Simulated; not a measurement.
# Dielectric response of BaF2 (111) films, part 2 of 4

Aim: the electronic and static ε of fluorite BaF2 (111) from films of several thicknesses in a field.

Plane-wave DFT, PBEsol, built-in PAW (the session's first sound run).

So far. Step 2 (Relaxing the slab, 6 atoms, units 2): The gap is 6.17 eV, with the valence edge 7.18 eV and the conduction edge 1.01 eV under the upper vacuum level. Step 3 (Single point, 6 atoms, units 2, field 0.1 V/Å): The dipole is 0.0385 e·Å, and the gap on the mesh 5.986 eV.

## 4. Single point, 6 atoms, units 2, field -0.1 V/Å

The input, input.yaml:

```yaml
crystal:
  lattice:
    - [4.3840620409, 0.0, 0.0]
    - [-2.1920310205, 3.7967090992, 0.0]
    - [0.0, 0.0, 23.3693575035]
  atoms:
    - { symbol: F, position: [0.6666666667, 0.3333333333, 0.3930022116] }
    - { symbol: Ba, position: [0.3333333333, 0.6666666667, 0.4257920226] }
    - { symbol: F, position: [0.0, 0.0, 0.4643155836] }
    - { symbol: F, position: [0.3333333333, 0.6666666667, 0.5356844072] }
    - { symbol: Ba, position: [0.0, 0.0, 0.5742079831] }
    - { symbol: F, position: [0.6666666667, 0.3333333333, 0.6069977919] }
kpoints:
  mp_grid: { grid: [6, 6, 1] }
hamiltonian:
  xc: pbesol
scf:
  occupations: { method: fixed }
  convergence: { dr2_threshold: 1.0e-10 }
efield:
  axis: 3
  dipole_correction: true
  ramp_position: 0.97
  ramp_width: 0.06
  amplitude: -0.1
output:
  write_potential: true
  write_density: true
  volumetric_format: npy
```

On the command line:

```
$ dft run input.yaml --threads 4 --pin off --max-ram 6144MiB --backend cpu --events-out ev --progress --plain --runs-dir out
```

Numbers of over 12 decimals in the logs are rounded to 6 here.

The program printed:

```text
[...]
Crystal: 6 atoms, lattice volume = 388.983 Å³
Basis set: ecut = 420 eV, 7693 PW (Γ)
Bands: 30, of which v1, the nominal top of the filled ones, is band 24 counted from 1 (23 counted from 0)
Symmetry: 6 space group operations
k-points: 7 of 36 (time reversal used)
[...]
k-point 0: bands = [... 20 lower, -4.1556, -4.1556, -4.0041, -4.0041, 2.0349, 2.5786, 2.9643, 3.9434, ... 2 higher]
  k-point 1: bands = [... 20 lower, -4.1923, -4.1318, -4.0026, -3.9749, 2.3577, 2.8829, 3.2545, 4.0292, ... 2 higher]
  k-point 2: bands = [... 20 lower, -4.2406, -4.1392, -4.0369, -3.9904, 3.1082, 3.5102, 3.7382, 4.0859, ... 2 higher]
  k-point 6: bands = [... 20 lower, -4.2536, -4.1112, -4.0787, -4.0139, 3.7101, 3.8097, 4.0374, 4.4446, ... 2 higher]
[key lines of the parts left out:]
SCF converged after 12 iterations
Free energy (F): -14938.586964 eV
Fermi energy:    -3.951500 eV
Dipole field:    D = -0.017917 V/Å  (p = -0.038515 e·Å, saw-weighted, corrected)
```

Elapsed: 2.8 s, on 4 threads of Arm Neoverse V2, shared host; peak memory 0.65 GiB.

The dipole is -0.0385 e·Å, and the gap on the mesh 5.986 eV.

## 5. Response with the atoms held, 6 atoms, units 2

This step: plane-wave DFT, PBEsol, built-in PAW; response to a field along the normal, atoms held.

The two fields give this film's response with the atoms held: the electronic part.

Numbers from this step:

```
equivalent conductor thickness p/(ε₀AE) : 4.187 Å
distance between the outer atoms        : 5.001 Å
thickness                               : 7.159 Å
```

Local field over the applied field, running mean. From the potentials at -0.1 and 0.1 V/Å; running mean over 3.58 Å, taken twice. Local field over applied field against z:

```csv
z (Å),local field over applied field
4.5,0.997
5.0,0.992
5.5,0.980
6.0,0.957
6.5,0.920
7.0,0.869
7.5,0.805
8.0,0.733
8.5,0.657
9.0,0.584
9.5,0.521
10.0,0.471
10.5,0.435
11.0,0.413
11.5,0.402
12.0,0.404
12.5,0.417
13.0,0.443
13.5,0.482
14.0,0.536
14.5,0.603
15.0,0.677
15.5,0.753
16.0,0.823
16.5,0.883
17.0,0.931
17.5,0.964
18.0,0.984
18.5,0.994
19.0,0.997
```

Electrons, planar mean, per unit field. Induced electron density against z:

z (Å), induced electron density (e/Å³ per V/Å) and a bar from the least value:
```
     4.24    0.00000 ###############
     4.67    0.00000 ###############
     5.11    0.00000 ###############
     5.40    0.00000 ###############
     5.84    0.00001 ###############
     6.28    0.00004 ###############
     6.72    0.00010 ################
     7.01    0.00020 ################
     7.45    0.00050 ##################
     7.89    0.00117 #####################
     8.33    0.00231 ###########################
     8.62    0.00283 ##############################
     9.06    0.00206 ##########################
     9.49    0.00088 ####################
     9.93    0.00003 ###############
    10.22   -0.00007 ###############
    10.66   -0.00225 ###
    11.10   -0.00057 ############
    11.54   -0.00036 #############
    11.83    0.00036 #################
    12.27    0.00057 ##################
    12.71    0.00225 ###########################
    13.15    0.00007 ###############
    13.44   -0.00003 ###############
    13.88   -0.00088 ##########
    14.31   -0.00206 ####
    14.75   -0.00283 
    15.04   -0.00231 ###
    15.48   -0.00117 #########
    15.92   -0.00050 ############
    16.36   -0.00020 ##############
    16.65   -0.00010 ##############
    17.09   -0.00004 ###############
    17.53   -0.00001 ###############
    17.97    0.00000 ###############
    18.26    0.00000 ###############
    18.70    0.00000 ###############
    19.13    0.00000 ###############
```

By hand: between -0.1 and 0.1 V/Å the dipole changes by 0.07703 e·Å, a slope of 0.3852 e·Å²/V. A perfect conductor of thickness t has p = ε₀AEt, so t = 180.95 × 0.3852 / 16.645 = 4.19 Å (e/ε₀ = 180.95 V·Å, A in Å²).

The induced dipole is that of a conductor 4.19 Å thick.

## 6. Relaxing in the field, 6 atoms, field 0.05 V/Å

This step: plane-wave DFT, PBEsol, built-in PAW.

Now the atoms may follow the field. A weak field makes forces of meV/Å to tens of meV/Å, so the force tolerance is set well below the usual one.

input.yaml, as its differences from that of step 4:

```diff
@@ -24,3 +24,6 @@
   ramp_width: 0.06
-  amplitude: -0.1
+  amplitude: 0.05
+relax:
+  f_tol: 0.0006
+  max_steps: 70
 output:
```

The program printed:

```text
[...]
Crystal: 6 atoms, lattice volume = 388.983 Å³
Basis set: ecut = 420 eV, 7693 PW (Γ), exchange–correlation on 60×60×320 points (8 copies of the dense FFT grid, shifted against one another)
Bands: 30, of which v1, the nominal top of the filled ones, is band 24 counted from 1 (23 counted from 0)
Symmetry: 6 space group operations
k-points: 7 of 36 (time reversal used)
[...]
SCF iter   1: F=—  HF=-14942.487131 eV  |F-HF|=—  |Δ(HF+E_count)|=         —  Δρ=5.16e-2  dr2=1.24e1  ethr=3.10e-3  p=0.034 e·Å  D=1.60e-2 V/Å  ΔV_dip=-0.37 eV  dr2_dipole=2.33e-4  V_vac-E_F(+/−)=13.95/13.26 eV  ⟨swp⟩=6.0  Hψ=922  notcnv=0  defer=23
[...]
SCF iter  12: F=-14938.585265 eV  HF=-14938.585265 eV  |F-HF|=1.18e-10  |Δ(HF+E_count)|=  5.22e-10  Δρ=1.63e-7  dr2=4.56e-11  ethr=1.00e-12  p=0.019 e·Å  D=8.96e-3 V/Å  ΔV_dip=-0.21 eV  dr2_dipole=4.98e-18  V_vac-E_F(+/−)=7.58/6.72 eV  ⟨swp⟩=6.9  Hψ=1086  notcnv=0
SCF 1 converged in 12 iterations: F = -14938.585265 eV  dr2 = 4.56e-11
[...]
relax step   1: F+E_penalty+E_count = -14938.58526485 eV  Δ(F+E_penalty+E_count) = +0.000e0 eV  max|allowed force component| = 5.042e-2 eV/Å  Δτ_max = 0.0000 Å  (12 SCF iters, accepted)
[...]
SCF iter   9: F=-14938.582665 eV  HF=-14938.582665 eV  |F-HF|=4.91e-11  |Δ(HF+E_count)|=  3.37e-10  Δρ=1.34e-7  dr2=3.39e-11  ethr=1.00e-12  p=0.068 e·Å  D=3.18e-2 V/Å  ΔV_dip=-0.74 eV  dr2_dipole=1.39e-13  V_vac-E_F(+/−)=7.27/6.94 eV  ⟨swp⟩=6.0  Hψ=1072  notcnv=0
SCF 2 converged in 9 iterations: F = -14938.582665 eV  dr2 = 3.39e-11
relax step   2: F+E_penalty+E_count = -14938.58266544 eV  Δ(F+E_penalty+E_count) = +2.599e-3 eV  max|allowed force component| = 1.571e-1 eV/Å  Δτ_max = 0.0197 Å  (9 SCF iters, rejected (line search))
SCF iter   1: F=—  HF=-14938.586954 eV  |F-HF|=—  |Δ(HF+E_count)|=         —  Δρ=4.13e-4  dr2=3.03e-3  ethr=6.42e-5  p=0.068 e·Å  D=3.18e-2 V/Å  ΔV_dip=-0.74 eV  dr2_dipole=1.30e-3  V_vac-E_F(+/−)=7.28/6.96 eV  ⟨swp⟩=5.4  Hψ=513  notcnv=0  defer=28
[...]
SCF iter   9: F=-14938.585562 eV  HF=-14938.585562 eV  |F-HF|=3.09e-11  |Δ(HF+E_count)|=  3.40e-10  Δρ=1.09e-7  dr2=2.14e-11  ethr=1.00e-12  p=0.031 e·Å  D=1.45e-2 V/Å  ΔV_dip=-0.34 eV  dr2_dipole=1.83e-13  V_vac-E_F(+/−)=7.53/6.80 eV  ⟨swp⟩=6.0  Hψ=1058  notcnv=0
SCF 3 converged in 9 iterations: F = -14938.585562 eV  dr2 = 2.14e-11
relax step   3: F+E_penalty+E_count = -14938.58556245 eV  Δ(F+E_penalty+E_count) = -2.976e-4 eV  max|allowed force component| = 4.385e-4 eV/Å  Δτ_max = 0.0049 Å  (9 SCF iters, accepted)
NSCF: frozen V_eff on 7 k-points
the band table was solved once a step of the walk had ended and its energy, with any forces and stress, was formed, with the checks that follow a solve (1469 applications of the Hamiltonian). They found nothing against the state; the energy, forces and stress were not computed again (output.eigenvalues in the input reference)
[...]
SCF converged after 9 iterations
[...]
Free energy (F): -14938.585562 eV
[...]
Internal energy: -14938.585562 eV  (E = F + TS)
E sigma→0 (E₀):  -14938.585562 eV
Fermi energy:    -3.999740 eV
Dipole field:    D = 0.014499 V/Å  (p = 0.031168 e·Å, saw-weighted, corrected)
Work function:   not extracted (applied field tilts the vacuum); planar V_es + V_field profile in the machine report
[...]
--- Forces (eV/Å), atoms counted from 1 ---
  atom   1  F      0.00000000     0.00000000    -0.00030641
  atom   2  Ba     0.00000000    -0.00000000     0.00021881
  atom   3  F      0.00000000    -0.00000000    -0.00013998
  atom   4  F      0.00000000     0.00000000    -0.00007585
  atom   5  Ba     0.00000000     0.00000000    -0.00013159
  atom   6  F      0.00000000    -0.00000000     0.00043920
  max |Σ_I F_I| component: 4.19e-6 eV/Å
--- Band table (eV; the first three rows and the last of 7) ---
  k-point 0: bands = [... 20 lower, -4.0883, -4.0883, -4.0711, -4.0711, 2.1543, 2.5079, 3.2071, 3.9729, ... 2 higher]
  k-point 1: bands = [... 20 lower, -4.1532, -4.1086, -4.0416, -4.0160, 2.5042, 2.7749, 3.5125, 4.0420, ... 2 higher]
  k-point 2: bands = [... 20 lower, -4.1998, -4.1204, -4.0785, -4.0402, 3.2707, 3.3921, 3.7347, 4.3466, ... 2 higher]
  k-point 6: bands = [... 20 lower, -4.2158, -4.1388, -4.1029, -4.0850, 3.7131, 3.9194, 3.9383, 4.5591, ... 2 higher]
--- Relaxed structure (3 steps of the walk, 2 accepted, 0 SCFs on fresh bases) ---
  F+E_penalty+E_count = -14938.58556245 eV   max|allowed force component| = 4.385e-4 eV/Å
  atoms:
    - { symbol: F, position: [0.666667, 0.333333, 0.392812] }
    - { symbol: Ba, position: [0.333333, 0.666667, 0.425971] }
    - { symbol: F, position: [0, 0, 0.464341] }
    - { symbol: F, position: [0.333333, 0.666667, 0.535704] }
    - { symbol: Ba, position: [0, 0, 0.574385] }
    - { symbol: F, position: [0.666667, 0.333333, 0.606788] }
```

Run time: 5.6 s. Hardware: 4 threads; peak memory 0.68 GiB; 21 s of CPU time.

No atom moved by 0.005 Å in the relaxation.

Numbers from this step:

| Item | Value |
| --- | --- |
| gap on the k-mesh | 6.154 eV |
| dipole along the normal | 0.03117 e·Å |

The relaxation took 3 steps and lowered the energy by 3.0e-4 eV; the largest force on the free atoms ends at 4.4e-4 eV/Å.

The dipole is 0.0312 e·Å, and the gap on the mesh 6.154 eV.

## 7. Relaxing in the field, 6 atoms, field -0.05 V/Å

The opposite sign, again from the field-free geometry; the difference of the two cancels what relaxes without a field.

input.yaml, as its differences from that of step 6:

```diff
@@ -24,3 +24,3 @@
   ramp_width: 0.06
-  amplitude: 0.05
+  amplitude: -0.05
 relax:
```

The program printed:

```text
[...]
Crystal: 6 atoms, lattice volume = 388.983 Å³
Basis set: ecut = 420 eV, 7693 PW (Γ), exchange–correlation on 60×60×320 points (8 copies of the dense FFT grid, shifted against one another)
Bands: 30, of which v1, the nominal top of the filled ones, is band 24 counted from 1 (23 counted from 0)
Symmetry: 6 space group operations
k-points: 7 of 36 (time reversal used)
[...]
F+E_penalty+E_count = -14938.58556245 eV   max|allowed force component| = 4.384e-4 eV/Å
  atoms:
    - { symbol: F, position: [0.666667, 0.333333, 0.393212] }
    - { symbol: Ba, position: [0.333333, 0.666667, 0.425615] }
    - { symbol: F, position: [0, 0, 0.464296] }
    - { symbol: F, position: [0.333333, 0.666667, 0.535659] }
    - { symbol: Ba, position: [0, 0, 0.574029] }
    - { symbol: F, position: [0.666667, 0.333333, 0.607188] }
[key lines of the parts left out:]
SCF converged after 9 iterations
Free energy (F): -14938.585562 eV
Fermi energy:    -3.999740 eV
Dipole field:    D = -0.014499 V/Å  (p = -0.031168 e·Å, saw-weighted, corrected)
```

Wall time 5.6 s (4 threads); peak memory 0.67 GiB; 21 s of CPU time.

Hardly anything moved in the relaxation; the energy changed by under 0.2 meV an atom.

The relaxation took 3 steps and lowered the energy by 3.0e-4 eV; the largest force on the free atoms ends at 4.4e-4 eV/Å.

The dipole is -0.0312 e·Å, and the gap on the mesh 6.154 eV.

## 8. Response with the atoms relaxed, 6 atoms, units 2

This step: plane-wave DFT, PBEsol, built-in PAW; response to a field along the normal, atoms relaxed.

The two relaxed runs give the static response.

Numbers from this step:

* equivalent conductor thickness p/(ε₀AE): 6.777 Å
* distance between the outer atoms: 5.000 Å

Local field over the applied field, running mean. From the potentials at -0.05 and 0.05 V/Å; running mean over 3.58 Å, taken twice. Local field over applied field against z:

```csv
z (Å),local field over applied field
4.5,0.996
5.0,0.984
5.5,0.959
6.0,0.949
6.5,0.903
7.0,0.798
7.5,0.663
8.0,0.533
8.5,0.420
9.0,0.346
9.5,0.223
10.0,0.106
10.5,0.0547
11.0,0.0725
11.5,0.0992
12.0,0.0963
12.5,0.0628
13.0,0.0615
13.5,0.130
14.0,0.259
14.5,0.368
15.0,0.445
15.5,0.566
16.0,0.699
16.5,0.829
17.0,0.922
17.5,0.952
18.0,0.963
18.5,0.990
19.0,0.997
```

The induced dipole is that of a conductor 6.78 Å thick.

## 9. Relaxing the slab, 9 atoms, units 3

This step: plane-wave DFT, PBEsol, built-in PAW.

System of this step: BaF2 (111), 3 units. The cell holds 9 atoms: 6 F and 3 Ba. Its edges and angles: a = 4.384 Å, b = 4.384 Å, c = 26.949 Å, α = 90.0°, β = 90.0°, γ = 120.0°. It derives from BaF2 (fluorite BaF2). Vacuum lies along c.

The next thickness, treated alike, so that differences show the interior and the faces cancel.

The input, input.yaml:

```yaml
crystal:
  lattice:
    - [4.38406204, 0.0, 0.0]
    - [-2.19203102, 3.7967091, 0.0]
    - [0.0, 0.0, 26.9489291724]
  atoms:
    - { symbol: F, position: [0.66666667, 0.33333333, 0.3339650322] }
    - { symbol: Ba, position: [0.33333333, 0.66666667, 0.3671720258] }
    - { symbol: F, position: [0.0, 0.0, 0.4003790193] }
    - { symbol: F, position: [0.33333333, 0.66666667, 0.4667930064] }
    - { symbol: Ba, position: [0.0, 0.0, 0.5] }
    - { symbol: F, position: [0.66666667, 0.33333333, 0.5332069936] }
    - { symbol: F, position: [0.0, 0.0, 0.5996209807] }
    - { symbol: Ba, position: [0.66666667, 0.33333333, 0.6328279742] }
    - { symbol: F, position: [0.33333333, 0.66666667, 0.6660349678] }
kpoints:
  mp_grid: { grid: [6, 6, 1] }
hamiltonian:
  xc: pbesol
scf:
  occupations: { method: fixed }
  convergence: { dr2_threshold: 1.0e-09 }
efield:
  axis: 3
  dipole_correction: true
  ramp_position: 0.97
  ramp_width: 0.06
relax:
  f_tol: 0.003
  max_steps: 100
output:
  eigenvalues: true
  write_potential: true
  write_density: true
  volumetric_format: npy
  elf: true
```

The program printed:

```text
[...]
Crystal: 9 atoms, lattice volume = 448.565 Å³
Basis set: ecut = 420 eV, 8797 PW (Γ), exchange–correlation on 60×60×384 points (8 copies of the dense FFT grid, shifted against one another)
Bands: 45, of which v1, the nominal top of the filled ones, is band 36 counted from 1 (35 counted from 0)
Symmetry: 6 space group operations
[...]
- { symbol: Ba, position: [0.333333, 0.666667, 0.370434] }
    - { symbol: F, position: [0, 0, 0.402951] }
    - { symbol: F, position: [0.333333, 0.666667, 0.467126] }
    - { symbol: Ba, position: [0, 0, 0.500000] }
    - { symbol: F, position: [0.666667, 0.333333, 0.532874] }
    - { symbol: F, position: [0, 0, 0.597049] }
    - { symbol: Ba, position: [0.666667, 0.333333, 0.629566] }
    - { symbol: F, position: [0.333333, 0.666667, 0.658045] }
[key lines of the parts left out:]
SCF converged after 8 iterations
Free energy (F): -22408.191346 eV
Fermi energy:    -3.057518 eV
Dipole field:    D = 0.000000 V/Å  (p = 0.000000 e·Å, saw-weighted, corrected)
Work function:   Φ+ = 7.2086 eV   Φ− = 7.2086 eV
```

It took 24 s on 4 threads; peak memory 0.89 GiB; 92 s of CPU time.

Step by step:

```csv
step,energy less that of the first step (eV),largest force component (eV/Å)
1,0.0000,0.3030
2,-0.0222,0.5066
3,-0.0610,0.0532
4,-0.0624,0.0174
5,-0.0625,0.0035
6,-0.0625,0.0008
```

Forces are held to the 6 operations that the run works with; a distortion that breaks them can't arise in this run.

The atoms that moved most (Å):

```csv
atom,dx,dy,dz,length
F9,0.000,0.000,-0.215,0.215
F1,0.000,0.000,0.215,0.215
Ba2,0.000,0.000,0.088,0.088
Ba8,0.000,0.000,-0.088,0.088
F7,0.000,0.000,-0.069,0.069
F3,0.000,0.000,0.069,0.069
F6,0.000,0.000,-0.009,0.009
F4,0.000,0.000,0.009,0.009
```

The relaxation took 6 steps and lowered the energy by 0.063 eV; the largest force on the free atoms ends at 7.8e-4 eV/Å.

The gap is 6.22 eV, with the valence edge 7.21 eV and the conduction edge 0.98 eV under the upper vacuum level.

## 10. Single point, 9 atoms, units 3, field 0.1 V/Å

The input, input.yaml:

```yaml
crystal:
  lattice:
    - [4.3840620409, 0.0, 0.0]
    - [-2.1920310205, 3.7967090992, 0.0]
    - [0.0, 0.0, 26.9489291724]
  atoms:
    - { symbol: F, position: [0.6666666667, 0.3333333333, 0.3419546284] }
    - { symbol: Ba, position: [0.3333333333, 0.6666666667, 0.3704344478] }
    - { symbol: F, position: [0.0, 0.0, 0.4029507099] }
    - { symbol: F, position: [0.3333333333, 0.6666666667, 0.4671259794] }
    - { symbol: Ba, position: [0.0, 0.0, 0.5000000025] }
    - { symbol: F, position: [0.6666666667, 0.3333333333, 0.5328740194] }
    - { symbol: F, position: [0.0, 0.0, 0.597049289] }
    - { symbol: Ba, position: [0.6666666667, 0.3333333333, 0.6295655533] }
    - { symbol: F, position: [0.3333333333, 0.6666666667, 0.6580453703] }
kpoints:
  mp_grid: { grid: [6, 6, 1] }
hamiltonian:
  xc: pbesol
scf:
  occupations: { method: fixed }
  convergence: { dr2_threshold: 1.0e-10 }
efield:
  axis: 3
  dipole_correction: true
  ramp_position: 0.97
  ramp_width: 0.06
  amplitude: 0.1
output:
  write_potential: true
  write_density: true
  volumetric_format: npy
```

The program printed:

```text
[...]
Crystal: 9 atoms, lattice volume = 448.565 Å³
Basis set: ecut = 420 eV, 8797 PW (Γ)
Bands: 45, of which v1, the nominal top of the filled ones, is band 36 counted from 1 (35 counted from 0)
Symmetry: 6 space group operations
k-points: 7 of 36 (time reversal used)
[...]
k-point 0: bands = [... 32 lower, -3.2269, -3.1237, -2.9290, -2.9290, 2.9426, 3.5091, 3.8282, 4.3993, ... 5 higher]
  k-point 1: bands = [... 32 lower, -3.2359, -3.1525, -2.9449, -2.9280, 3.2608, 3.8610, 4.1352, 4.6439, ... 5 higher]
  k-point 2: bands = [... 32 lower, -3.2701, -3.1344, -2.9915, -2.9501, 4.0017, 4.3700, 4.5676, 4.8436, ... 5 higher]
  k-point 6: bands = [... 32 lower, -3.2994, -3.0745, -3.0334, -2.9703, 4.4285, 4.5589, 4.7264, 5.1038, ... 5 higher]
[key lines of the parts left out:]
SCF converged after 12 iterations
Free energy (F): -22408.194519 eV
Fermi energy:    -2.905511 eV
Dipole field:    D = 0.023131 V/Å  (p = 0.057340 e·Å, saw-weighted, corrected)
```

It took 5 s on 4 threads; peak memory 0.81 GiB.

The dipole is 0.0573 e·Å, and the gap on the mesh 5.848 eV.

## 11. Atoms held, 9 atoms, units 3, field -0.1 V/Å

input.yaml, as its differences from that of step 10:

```diff
@@ -27,3 +27,3 @@
   ramp_width: 0.06
-  amplitude: 0.1
+  amplitude: -0.1
 output:
```

The program printed:

```text
[...]
Crystal: 9 atoms, lattice volume = 448.565 Å³
Basis set: ecut = 420 eV, 8797 PW (Γ)
Bands: 45, of which v1, the nominal top of the filled ones, is band 36 counted from 1 (35 counted from 0)
Symmetry: 6 space group operations
k-points: 7 of 36 (time reversal used)
[...]
k-point 0: bands = [... 32 lower, -3.2269, -3.1237, -2.9290, -2.9290, 2.9426, 3.5091, 3.8282, 4.3993, ... 5 higher]
  k-point 1: bands = [... 32 lower, -3.2359, -3.1525, -2.9449, -2.9280, 3.2608, 3.8610, 4.1352, 4.6439, ... 5 higher]
  k-point 2: bands = [... 32 lower, -3.2701, -3.1344, -2.9915, -2.9501, 4.0017, 4.3700, 4.5676, 4.8436, ... 5 higher]
  k-point 6: bands = [... 32 lower, -3.2994, -3.0745, -3.0334, -2.9703, 4.4285, 4.5589, 4.7264, 5.1038, ... 5 higher]
[key lines of the parts left out:]
SCF converged after 12 iterations
Free energy (F): -22408.194519 eV
Fermi energy:    -2.905510 eV
Dipole field:    D = -0.023131 V/Å  (p = -0.057340 e·Å, saw-weighted, corrected)
```

Run time: 4.9 s. Hardware: 4 threads; peak memory 0.81 GiB.

The dipole is -0.0573 e·Å, and the gap on the mesh 5.848 eV.

## 12. Response with the atoms held, 9 atoms, units 3

This step: plane-wave DFT, PBEsol, built-in PAW; response to a field along the normal, atoms held.

Local field over the applied field, running mean. From the potentials at -0.1 and 0.1 V/Å; running mean over 3.58 Å, taken twice. Table of local field over applied field by z:

```csv
z (Å),local field over applied field
4.5,0.998
5.0,0.993
5.5,0.981
6.0,0.959
6.5,0.923
7.0,0.872
7.5,0.810
8.0,0.738
8.5,0.663
9.0,0.591
9.5,0.528
10.0,0.478
10.5,0.443
11.0,0.422
11.5,0.411
12.0,0.407
12.5,0.407
13.0,0.408
13.5,0.408
14.0,0.408
14.5,0.407
15.0,0.408
15.5,0.412
16.0,0.424
16.5,0.446
17.0,0.483
17.5,0.534
18.0,0.598
18.5,0.671
19.0,0.746
19.5,0.817
20.0,0.878
20.5,0.927
21.0,0.962
21.5,0.983
22.0,0.994
22.5,0.997
```

The induced dipole is that of a conductor 6.23 Å thick.

(Part 2 of 4 ends here.)

[Logs are printed without paths, hosts, clocks, repeated set-up lines and the standing remarks that a program may print on its own settings, such as how far it seeks lower states.]

[Hosts, paths, dates, database ids (printed as entryN), source tags and the programs' standing remarks are cut or masked in the printed files.]

[Maps of the electrostatic potential energy from the program leave out the sawtooth potential of an applied field or a dipole correction, so their vacuum need not be flat; planar profiles and work functions include it.]
